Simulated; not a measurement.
# GaP (zincblende (110) film, 7 layers): the gap up the ladder of methods

Wanted: a ladder of band gaps for GaP (zincblende (110) film, 7 layers), cheapest first.

Method: density functionals, hybrids and G0W0, plane waves, PAW.

### 1. Set-up

The cell holds 14 atoms: 7 Ga and 7 P. Its edges and angles: a = 3.854 Å, b = 5.450 Å, c = 46.700 Å, α = 90.0°, β = 90.0°, γ = 90.0°. It derives from GaP. Vacuum lies along c.

The structure was relaxed with LDA (ions only). The runs that relaxed it are not among those shown. The default PAW set here is soft_2. Its files were made with PBE. The Coulomb interaction is cut off across the vacuum.

### 2. LDA on the 6×4×1 mesh

Levels along a band path, at the cheap level, show where the edges lie and whether the meshes to come will hold them.

This step: DFT, LDA, plane waves, PAW.

input.yaml reads:

```yaml
crystal:
  lattice:
    - [3.8540855109, 0.0, 0.0]
    - [0.0, 5.4505, 0.0]
    - [0.0, 0.0, 46.7]
  atoms:
    - { symbol: Ga, position: [0.0, 0.0574055427, 0.387513044] }
    - { symbol: P, position: [0.5, 0.2617160879, 0.3743687915] }
    - { symbol: Ga, position: [0.5, 0.4851142704, 0.4174426372] }
    - { symbol: P, position: [0.0, 0.7319838638, 0.4190356087] }
    - { symbol: Ga, position: [0.0, -0.0107155935, 0.4597507363] }
    - { symbol: P, position: [0.5, 0.2384799374, 0.4591019747] }
    - { symbol: Ga, position: [0.5, 0.487015628, 0.5] }
    - { symbol: P, position: [0.0, 0.7350161543, 0.5] }
    - { symbol: Ga, position: [0.0, -0.0107155935, 0.5402492637] }
    - { symbol: P, position: [0.5, 0.2384799374, 0.5408980253] }
    - { symbol: Ga, position: [0.5, 0.4851142704, 0.5825573628] }
    - { symbol: P, position: [0.0, 0.7319838638, 0.5809643913] }
    - { symbol: Ga, position: [0.0, 0.0574055427, 0.612486956] }
    - { symbol: P, position: [0.5, 0.2617160879, 0.6256312085] }
  periodic: [true, true, false]
kpoints:
  mp_grid: { grid: [6, 4, 1] }
  band_path:
    path: [[0, 0, 0], [0.5, 0, 0], [0.5, 0.5, 0], [0, 0.5, 0], [0, 0, 0]]
    npoints: 6
hamiltonian:
  xc: lda
scf:
  occupations: { method: fermi_dirac, width: 0.02 }
  n_extra_bands: 8
output:
  eigenvalues: true
  write_density: true
  write_potential: true
  elf: true
  volumetric_format: npy
```

Run with:

```bash
$ dft run input.yaml --threads 3 --pin off --max-ram 64512MiB --backend cuda --events-out ev --progress --plain --runs-dir out --devices 1 --max-vram 24GiB  # rebuilt from the run's record
```

Numbers of over 12 decimals in the logs are rounded to 6 here.

The log of the run:

```text
scf.n_extra_bands = 8 over 63 filled bands (N_el = 126.0): the run solves 71 bands
GPUs: using 1 of 1 available (devices: 1).
Engine: dft, x86_64-unknown-linux-gnu
Pseudopotentials: kind: paw
Pseudopotential: Ga, paw, valence charge 13, recommended cutoff 420 eV (normal), Ga.paw
Pseudopotential: P, paw, valence charge 5, recommended cutoff 420 eV (normal), P.paw
Functional definition: SPW92
  exchange = slater_x
  correlation = pw_c
device memory: the entry about to start is reckoned to put 7.8 GiB on a device that reports 70.6 GiB free (of which the cap on the GPU budget leaves the run 24.0 GiB)
GPU FFT provider: cuFFT
GPU libraries: cuBLAS 13.8.2, cuFFT 12.4.0, cuSOLVER 12.3.4
Crystal: 14 atoms, lattice volume = 981.013 Å³
Basis set: ecut = 420 eV, 19215 PW (Γ)
Bands: 71, of which v1, the nominal top of the filled ones, is band 63 counted from 1 (62 counted from 0)
Symmetry: 4 space group operations
Space group: Pmm2 (ITA 25), of the structure as read, at distance tolerance 9.9e-5 Å
k-points: 12 of 24 (time reversal used)
Non-local potential: Ga, projectors of the file, l = 0: 2, l = 1: 2, l = 2: 3, l = 3: 1
Non-local potential: P, projectors of the file, l = 0: 2, l = 1: 2, l = 2: 2
PAW form: soft (Blöchl's): semilocal exchange-correlation on the pseudo side does not see the compensation charge
PAW frozen core: Ga, regenerated for the run's functional, and the local potential with it (the file was generated under x = pbe(κ = 0.804, μ = 0.219515), c = pbe(β = 0.066725))
PAW frozen core: P, regenerated for the run's functional, and the local potential with it (the file was generated under x = pbe(κ = 0.804, μ = 0.219515), c = pbe(β = 0.066725))
PAW one-centre angular grid: Ga, 590 points (default); XC on 64 Gauss nodes
PAW one-centre angular grid: P, 110 points (default); XC on 64 Gauss nodes
Initial density: superposition of atomic densities (neutral atoms: chi_scale 0, normalization atom), corrected by the library's trained network
Initial wavefunctions: pseudopotential atomic-orbital guess
GPU buffer pool allocated for 345600 grid points (all kernels)
GPU transforms: local potential and band sums: pruned to the plane-wave sphere, on 25×40×320
Functional: x = slater, c = lda
SCF iter   1: F=—  HF=-31033.737979 eV  |F-HF|=—  |Δ(HF+E_count)|=         —  Δρ=3.42e-3  dr2=1.23e-1  ethr=1.77e-3  ⟨swp⟩=10.8  Hψ=5036  notcnv=0  defer=1
preconditioner: auto → Resta (q_TF=auto, 1.938 Å⁻¹)  ε∞=2.0  [insulator: Δε(μ)=0.753 eV  Ē_g=12.992 eV  σ=0.020 eV  W_gap=1.00  n_scr=104 (ndim 8)  ℏωp=13.3 eV  f_vac=0.686  D(μ)=0.00/eV (n_scr^D=0)  ε∞_Penn≈2.0  vacuum switching on, ρ_ref=1.2e-2 e/Å³]
SCF iter   2: F=—  HF=-31033.706191 eV  |F-HF|=—  |Δ(HF+E_count)|=   3.18e-2  Δρ=1.58e-3  dr2=5.45e-2  ethr=9.77e-5  ⟨swp⟩=4.5  Hψ=1935  notcnv=0  defer=22
SCF iter   3: F=—  HF=-31033.704838 eV  |F-HF|=—  |Δ(HF+E_count)|=   1.35e-3  Δρ=8.85e-4  dr2=4.53e-2  ethr=4.33e-5  ⟨swp⟩=4.6  Hψ=1243  notcnv=0  defer=22
SCF iter   4: F=—  HF=-31033.699539 eV  |F-HF|=—  |Δ(HF+E_count)|=   5.30e-3  Δρ=3.00e-4  dr2=5.87e-4  ethr=3.59e-5  ⟨swp⟩=3.5  Hψ=1203  notcnv=0  defer=23
SCF iter   5: F=—  HF=-31033.699178 eV  |F-HF|=—  |Δ(HF+E_count)|=   3.61e-4  Δρ=6.98e-5  dr2=9.07e-5  ethr=4.66e-7  ⟨swp⟩=3.5  Hψ=2216  notcnv=0  defer=23
SCF iter   6: F=—  HF=-31033.699370 eV  |F-HF|=—  |Δ(HF+E_count)|=   1.92e-4  Δρ=2.50e-5  dr2=9.82e-6  ethr=7.20e-8  ⟨swp⟩=2.7  Hψ=1821  notcnv=0  defer=23
SCF iter   7: F=—  HF=-31033.699369 eV  |F-HF|=—  |Δ(HF+E_count)|=   5.98e-7  Δρ=7.76e-6  dr2=1.52e-6  ethr=7.79e-9  ⟨swp⟩=3.0  Hψ=1878  notcnv=0  defer=23
SCF iter   8: F=—  HF=-31033.699369 eV  |F-HF|=—  |Δ(HF+E_count)|=   1.46e-7  Δρ=2.74e-6  dr2=1.13e-7  ethr=1.21e-9  ⟨swp⟩=2.7  Hψ=1577  notcnv=0  defer=23
SCF iter   9: F=-31033.699369 eV  HF=-31033.699369 eV  |F-HF|=1.61e-8  |Δ(HF+E_count)|=   3.21e-9  Δρ=1.31e-6  dr2=2.10e-8  ethr=7.94e-11  ⟨swp⟩=12.8  Hψ=2999  notcnv=0
SCF 1 converged in 9 iterations: F = -31033.699369 eV  dr2 = 2.10e-8
[...]
device memory: the entry about to start is reckoned to put 5.3 GiB on a device that reports 73.4 GiB free (of which the cap on the GPU budget leaves the run 23.9 GiB)
NSCF: frozen V_eff on 25 k-points
WARN: The output density's exchange-correlation potential varies sharply where the density is thin. Do not read a vacuum level from v_tot or v_xc, or from such a field of the output density. On a cell that repeats whose density bears no net charge and no dipole along the vacuum's axis use v_es (v_loc + v_h of the components); under efield.dipole_correction with no amplitude use v_es + v_field, which holds any externa [...]
SCF converged after 9 iterations
Free energy (F): -31033.699369 eV
Harris-Foulkes:  -31033.699369 eV  (|F-HF|=1.61e-8)
Internal energy: -31033.699369 eV  (E = F + TS)
E sigma→0 (E₀):  -31033.699369 eV
Fermi energy:    -5.116965 eV
--- Per-component energies (eV) ---
  E_band       = -1997.459582
  E_kinetic    = 1304.322274
  E_local      = -520474.747637  (includes V_loc(G=0)·N_el)
  E_nonlocal   = 3232.550838
  E_hartree    = 258862.915776
  E_xc         = -909.018332
  E_vxc        = -835.024927  (∫ρ·V_xc dr)
  E_paw        = -17167.460124  (= ΣΔE_a)
  E_vpaw       = -2950.425029  (= ΣTr[D̂ρ^β])
  E_aug_tail   = -0.000812  (compensation charges beyond the density's cutoff)
  E_ewald      = 244104.817829
  E_core_change = 12.920820  (= ΣΔE_core)
  E_smearing   = -0.000000  (= −TS)
  E_closure    = 0.000000  (closes the sum)
  Σ components = -31033.699369   (vs F -31033.699369, Δ=0.00e0)
--- Band table (eV; the first three rows and the last of 12) ---
[... rows of the band table ...]
```

Elapsed: 10 s, on 1 × NVIDIA H100 80GB HBM3 (shared by 3 runs) with 3 threads of AMD EPYC 7R13 (Zen 3), shared host; peak memory 1.4 GiB; 7 s of CPU time.

Reading the cycles: dr2 is the Hartree energy of the density residual (eV), the measure of convergence; HF is the Harris–Foulkes estimate of the energy, which meets the free energy F at convergence.

Numbers from this step:

```yaml
filled_bands: 63
gap: 0.8562 eV
valence_top_at: Γ
conduction_bottom_at: X
least_direct_gap: 1.520 eV
cell_height: 46.7 Å
thickness_between_outer_atoms: 11.73 Å
ionisation_potential_top_face: 5.545 eV
electron_affinity_top_face: 4.689 eV
```

The gap is indirect, with the least direct gap 0.66 eV higher.

### 3. LDA+SOC on the 6×4×1 mesh

Spin-orbit coupling can split or shift the edges; a non-collinear run measures by how much.

This step: DFT, LDA with spin-orbit coupling, plane waves, PAW.

Edit input.yaml of step 2 so:

```diff
@@ -24,4 +24,4 @@
   band_path:
-    path: [[0, 0, 0], [0.5, 0, 0], [0.5, 0.5, 0], [0, 0.5, 0], [0, 0, 0]]
-    npoints: 6
+    path: [[0.0, 0.0, 0.0], [0.5, 0.0, 0.0], [0.5, 0.5, 0.0], [0.0, 0.5, 0.0]]
+    npoints: 1
 hamiltonian:
@@ -30,8 +30,7 @@
   occupations: { method: fermi_dirac, width: 0.02 }
-  n_extra_bands: 8
+  n_extra_bands: 16
+magnetization:
+  noncollinear: true
+  spin_orbit: true
 output:
   eigenvalues: true
-  write_density: true
-  write_potential: true
-  elf: true
-  volumetric_format: npy
```

The log of the run:

```text
[...]
GPUs: using 1 of 1 available (devices: 1).
[...]
non-collinear run that drives no moment, with spin-orbit: no starting moment large enough to seed its density (crystal.atoms[].spin), no starting occupations that ask for one, no magnetisation constraint and no magnetic field, so the semilocal B_xc is pinned to zero
[...]
GPU FFT provider: cuFFT
GPU libraries: cuBLAS 13.8.2, cuFFT 12.4.0, cuSOLVER 12.3.4
Crystal: 14 atoms, lattice volume = 981.013 Å³
Basis set: ecut = 420 eV, 19215 PW (Γ)
Bands: 142, of which v1, the nominal top of the filled ones, is band 126 counted from 1 (125 counted from 0)
Symmetry: 4 space group operations + 4 with time reversal
[...]
k-points: 12 of 24 (time reversal used)
Projection manifold: j_resolved (fully-relativistic pseudo-atomic orbitals)
[...]
GPU buffer pool allocated for 345600 grid points (all kernels)
[...]
site 3: m = (+0.0000, +0.0000, +0.0000) μB, |m| = 0.0000 μB  (R = 0.95 Å)
  site 4: m = (+0.0000, +0.0000, +0.0000) μB, |m| = 0.0000 μB  (R = 0.96 Å)
  site 5: m = (+0.0000, +0.0000, +0.0000) μB, |m| = 0.0000 μB  (R = 0.97 Å)
  site 6: m = (+0.0000, +0.0000, +0.0000) μB, |m| = 0.0000 μB  (R = 0.97 Å)
  site 7: m = (+0.0000, +0.0000, +0.0000) μB, |m| = 0.0000 μB  (R = 0.96 Å)
  site 8: m = (+0.0000, +0.0000, +0.0000) μB, |m| = 0.0000 μB  (R = 0.96 Å)
  site 9: m = (+0.0000, +0.0000, +0.0000) μB, |m| = 0.0000 μB  (R = 0.97 Å)
  site 10: m = (+0.0000, +0.0000, +0.0000) μB, |m| = 0.0000 μB  (R = 0.97 Å)
  site 11: m = (+0.0000, +0.0000, +0.0000) μB, |m| = 0.0000 μB  (R = 0.95 Å)
  site 12: m = (+0.0000, +0.0000, +0.0000) μB, |m| = 0.0000 μB  (R = 0.95 Å)
  site 13: m = (+0.0000, +0.0000, +0.0000) μB, |m| = 0.0000 μB  (R = 0.95 Å)
Free energy (F): -31034.236993 eV
[...]
Internal energy: -31034.236993 eV  (E = F + TS)
E sigma→0 (E₀):  -31034.236993 eV
Fermi energy:    -5.115044 eV
[...]
--- Band table (eV; the first three rows and the last of 12) ---
[... rows of the band table ...]
[key lines of the parts left out:]
SCF converged after 11 iterations
Magnetization: |M| = 0.0000 μB,  M = (+0.0000, +0.0000, +0.0000) μB
```

Wall time 9.6 s (1 × NVIDIA H100 80GB HBM3 (shared by 3 runs) with 3 threads); peak memory 1.6 GiB.

This step gave:

| Item | Value |
| --- | --- |
| gap | 0.8521 eV |
| valence top at | Γ |
| conduction bottom at | X |
| least direct gap | 1.521 eV |
| cell height | 46.7 Å |
| thickness between outer atoms | 11.73 Å |
| ionisation potential (top face) | 5.541 eV |
| electron affinity (top face) | 4.689 eV |

The gap is that of LDA.

### 4. HSE06 on the 6×4×1 mesh

HSE06 mixes in a quarter of exact exchange at short range. Exchange couples all pairs of k points, which makes a full band path dear, so levels are read on the mesh and at chosen points.

This step: DFT, HSE06, plane waves, PAW.

Edit input.yaml of step 3 so:

```diff
@@ -27,9 +27,6 @@
 hamiltonian:
-  xc: lda
+  xc: hse06
 scf:
-  occupations: { method: fermi_dirac, width: 0.02 }
-  n_extra_bands: 16
-magnetization:
-  noncollinear: true
-  spin_orbit: true
+  occupations: { method: fixed }
+  n_extra_bands: 8
 output:
```

The log of the run:

```text
[...]
GPUs: using 1 of 1 available (devices: 1).
[...]
davidson cushion auto → on  (no smearing: the cushion is to keep the highest requested band from converging to the state above it; pin scf.eigensolver.cushion to override)
[...]
GPU FFT provider: cuFFT
GPU libraries: cuBLAS 13.8.2, cuFFT 12.4.0, cuSOLVER 12.3.4
Crystal: 14 atoms, lattice volume = 981.013 Å³
Basis set: ecut = 420 eV, 19215 PW (Γ)
[...]
Free energy (F): -31781.944212 eV
Frozen-core exchange: fock
[...]
Internal energy: -31781.944212 eV  (E = F + TS)
E sigma→0 (E₀):  -31781.944212 eV
Fermi energy:    -5.865604 eV
[...]
--- Band table (eV; the first three rows and the last of 12) ---
[... rows of the band table ...]
  the weakly bound empty levels are not read free of the cell's end (exact_exchange)
```

Elapsed: 85 s, on 1 × NVIDIA H100 80GB HBM3 (shared by 3 runs) with 3 threads; peak memory 2.8 GiB; 2.8 min of CPU time.

This step gave:

- gap: 1.620 eV
- valence top at: Γ
- conduction bottom at: X
- least direct gap: 2.324 eV
- ionisation potential (top face): 5.866 eV
- electron affinity (top face): 4.245 eV

The gap stands +0.76 eV against LDA.

### 5. G0W0@LDA, 6×4×1 mesh, 1035 empty bands, screening to 60 eV

Now the one-shot GW correction: screening in the RPA, then the self-energy of the levels asked for.

This step: G0W0 on LDA, plane waves, PAW.

Edit input.yaml of step 4 so:

```diff
@@ -23,11 +23,12 @@
   mp_grid: { grid: [6, 4, 1] }
-  band_path:
-    path: [[0.0, 0.0, 0.0], [0.5, 0.0, 0.0], [0.5, 0.5, 0.0], [0.0, 0.5, 0.0]]
-    npoints: 1
 hamiltonian:
-  xc: hse06
+  xc: lda
 scf:
   occupations: { method: fixed }
-  n_extra_bands: 8
-output:
-  eigenvalues: true
+  convergence: { dr2_threshold: 1.0e-10 }
+gw:
+  n_empty_bands: 1035
+  ecut_chi: 60.0
+  qp_bands: [v2, c2]
+  qp_kpoints: band_edges
+  screening: { model: contour_deformation }
```

The log of the run:

```text
GPUs: using 1 of 1 available (devices: 1).
[...]
GPU FFT provider: cuFFT
GPU libraries: cuBLAS 13.8.2, cuFFT 12.4.0, cuSOLVER 12.3.4
Crystal: 14 atoms, lattice volume = 981.013 Å³
Basis set: ecut = 420 eV, 19215 PW (Γ)
Bands: 77, of which v1, the nominal top of the filled ones, is band 63 counted from 1 (62 counted from 0)
[... 1 set-up line as in the run before ...]
[...]
k-points: 12 of 24 (time reversal used)
[...]
1    65     -3.6998    -8.3856    -3.5342   -12.6194  0.7597    -2.9892    -3.0003  root
[...]
11    62     -6.2924   -15.7518     1.6682   -13.7848  0.7277    -6.5935    -6.5913  root
    11    63     -6.0539   -15.6423     1.6786   -13.6693  0.7241    -6.3505    -6.3483  root
    11    64     -4.1317    -8.2070    -3.4720   -12.3730  0.7618    -3.4270    -3.4376  root
    11    65     -3.4572    -7.9117    -3.5988   -12.1559  0.7471    -2.7993    -2.8119  root
[key lines of the parts left out:]
SCF converged after 12 iterations
Free energy (F): -31033.699369 eV
Fermi energy:    -5.545087 eV
```

It took 1.9 min on 1 × NVIDIA H100 80GB HBM3 (shared by 3 runs) with 3 threads; peak memory 7.8 GiB.

This step gave:

- bands summed: 1098
- plane waves in the screening matrix: 1045
- G0W0 gap on the mesh: 1.562 eV
- k of the valence top: 0, 0, 0
- k of the conduction bottom: -0.5, 0, 0
- starting gap on the mesh: 0.8562 eV
- least direct G0W0 gap on the computed points: 2.299 eV

The gap on the mesh goes from 0.86 eV to 1.56 eV, a correction of +0.71 eV. Between the two edge states, bare exchange in place of the xc potential would open the gap by 5.33 eV, and correlation takes back 4.63 eV.

### 6. The ladder

Times are wall times on 1 × NVIDIA H100 80GB HBM3 (shared by 3 runs) with 3 threads of AMD EPYC 7R13 (Zen 3), shared host, good to a factor of about two. G0W0 rows are gaps on the mesh, lowered by the amount that the mesh misses the start's edges, a rough step that assumes the same correction there, and left as they are where G0W0 moved an edge. Each GW time includes its own self-consistent start, and the row with a band path holds that path's cost.

```tsv
level	mesh	empty bands, cutoff	gap (eV)	least direct gap (eV)	time
LDA	6×4×1	-	0.86	1.52	10 s
LDA+SOC	6×4×1	-	0.85	1.52	9.6 s
HSE06	6×4×1	-	1.62	2.32	85 s
G0W0@LDA	6×4×1	1035, 60 eV	1.56	-	1.9 min
```

### 7. What came out

```json
{"LDA": "0.86 eV", "LDA+SOC": "0.85 eV", "HSE06": "1.62 eV", "G0W0@LDA": "1.56 eV (1098 bands)", "how G0W0 is read": "gap on the mesh, lowered by the amount that the mesh misses the start's edges, a rough step that assumes the same correction there", "known limits": "not at the basis limit; coarse mesh for a sheet; no spin-orbit coupling"}
```

What this shows: The lowest rung within 0.25 eV of G0W0@LDA is HSE06 (1.62 eV). Of the functionals, HSE06 lies nearest G0W0@LDA (+0.06 eV). Spin-orbit coupling changes the LDA gap by −0.004 eV; only rows marked SOC hold it. Bands and cutoff are finite, so the gap is not at the basis limit. The miss can reach some tenths of an eV and take either sign; the mesh is an error of its own. In a film the band edges may be surface states, so its gap need not approach the bulk's. At these cutoffs the gaps of films stand short of the band limit, often by tenths of an eV, while the trend with thickness is less touched. The mesh in the plane is coarse for a sheet; gap and any exciton binding can still move on denser ones.

[Paths, hosts, dates, memory and timing lines, banners, echoed tables and standing remarks are left out of the program output.]

[Logs are printed without paths, hosts, clocks, repeated set-up lines and the standing remarks that a program may print on its own settings, such as how far it seeks lower states.]

[Runs of the session that timed out or met a known fault of the program may be left out.]

[Cells called generated may have been cut or substituted from an entry of the Crystallography Open Database or the Materials Project.]

[Hosts, paths, dates, database ids (printed as entryN), source tags and the programs' standing remarks are cut or masked in the printed files.]
